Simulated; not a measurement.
# Calculated records

Some values are withheld and marked by numbers in brackets.

```cif
data_si24h8o5
_symmetry_space_group_name_H-M 'P 1'
_symmetry_Int_Tables_number 1
_cell_length_a 7.6792
_cell_length_b 7.6792
_cell_length_c 24.9338
_cell_angle_alpha 90.000
_cell_angle_beta 90.000
_cell_angle_gamma 60.000
_cell_volume 1273.35
loop_
_atom_site_label
_atom_site_type_symbol
_atom_site_fract_x
_atom_site_fract_y
_atom_site_fract_z
_atom_site_occupancy
H1 H 0.22703 0.73529 0.70239 1
H2 H 0.47455 0.11046 0.71093 1
H3 H 0.99629 0.63025 0.70510 1
H4 H 0.58993 0.53142 0.70718 1
O5 O 0.08244 0.82592 0.69494 1
O6 O 0.49722 0.99227 0.69105 1
O7 O 0.97603 0.52194 0.69107 1
O8 O 0.47745 0.52791 0.69022 1
O9 O 0.89741 0.17751 0.64392 1
Si10 Si 0.03088 0.93410 0.63455 1
Si11 Si 0.49706 0.01032 0.62406 1
Si12 Si 0.99340 0.51321 0.62404 1
Si13 Si 0.48849 0.52074 0.62167 1
Si14 Si 0.82114 0.35596 0.59642 1
Si15 Si 0.32819 0.34426 0.59293 1
Si16 Si 0.82684 0.83749 0.58954 1
Si17 Si 0.32944 0.84836 0.58968 1
Si18 Si 0.83751 0.32449 0.50035 1
Si19 Si 0.33295 0.33474 0.49785 1
Si20 Si 0.83271 0.83275 0.49585 1
Si21 Si 0.33389 0.83403 0.49586 1
Si22 Si 0.16698 0.16752 0.46528 1
Si23 Si 0.66594 0.16659 0.46531 1
Si24 Si 0.16680 0.66666 0.46512 1
Si25 Si 0.66994 0.65985 0.46601 1
Si26 Si 0.16667 0.16667 0.37073 1
Si27 Si 0.66667 0.16667 0.37073 1
Si28 Si 0.16667 0.66667 0.37073 1
Si29 Si 0.66667 0.66667 0.37073 1
Si30 Si 0.00000 0.00000 0.33930 1
Si31 Si 0.50000 0.00000 0.33930 1
Si32 Si 0.00000 0.50000 0.33930 1
Si33 Si 0.50000 0.50000 0.33930 1
H34 H 0.00000 0.00000 0.28074 1
H35 H 0.50000 0.00000 0.28074 1
H36 H 0.00000 0.50000 0.28074 1
H37 H 0.50000 0.50000 0.28074 1
_calc_subject 'Photoemission of Si(111) with OH, oxygen in 1 back bond'
_calc_method 'DFT, PBE, plane-wave PAW, default files, scalar-relativistic'
_calc_program 'unnamed code'
_calc_settings_of_one_run 'cutoff 420 eV, 3×3×1 k-mesh, Fermi-Dirac occupations, smearing width 0.02 eV, photon energies (21.2, 100, 1486.7, 5414.7) eV, gaussian fwhm 0.45 eV, lorentzian fwhm at zero 0.1 eV, lorentzian slope 0.03 eV per eV, sample temperature 20 K, light linear, analyser angle 54.7 deg from the beam (unpolarised) or the polarisation (linear), emission gaussian fwhm 0.5 eV, emission angle 75 deg from the normal, DOS method Gaussian, spectral half width 0.1 eV, supercell matrix ([2, 0, 0], [0, 2, 0], [0, 0, 1]), paw, dipole on'
_calc_cost '3 runs, 6.6 min in all on 4 threads of Intel Xeon at 2.80GHz (Skylake/Cascade Lake), shared host (the runs of this entry)'
_calc_notes 'The program’s warnings: xc potential rough in thin density. The affinity uses the Kohn–Sham gap, which is too small, so the true affinity is lower and the true ionisation potential usually higher.'
_calc_ionisation_potential '[1]'
_calc_electron_affinity_kohn_sham '[2]'
_calc_si_core_shifts_among_the_listed_atoms_from_the_last_listed_one '+0.00 to +1.14 eV'
```

Q: Give the missing entries.

[1] ionisation potential (Si24H8O5): 4.93 eV (upper face; lower face 4.61 eV). The valence top of Si(111) with OH, oxygen in 1 back bond lies 4.93 eV (upper face; lower face 4.61 eV) below the vacuum and the lowest empty level 3.91 eV below the vacuum of the upper face.
[2] electron affinity (Kohn–Sham) (Si24H8O5): 3.91 eV (slab's lowest empty level against the upper vacuum). The valence top of Si(111) with OH, oxygen in 1 back bond lies 4.93 eV (upper face; lower face 4.61 eV) below the vacuum and the lowest empty level 3.91 eV below the vacuum of the upper face.

[Logs are printed without paths, hosts, clocks, repeated set-up lines and the standing remarks that a program may print on its own settings, such as how far it seeks lower states.]

[Hosts, paths, dates, database ids (printed as entryN), source tags and the programs' standing remarks are cut or masked in the printed files.]

[Maps of the electrostatic potential energy from the program leave out the sawtooth potential of an applied field or a dipole correction, so their vacuum need not be flat; work functions include it.]
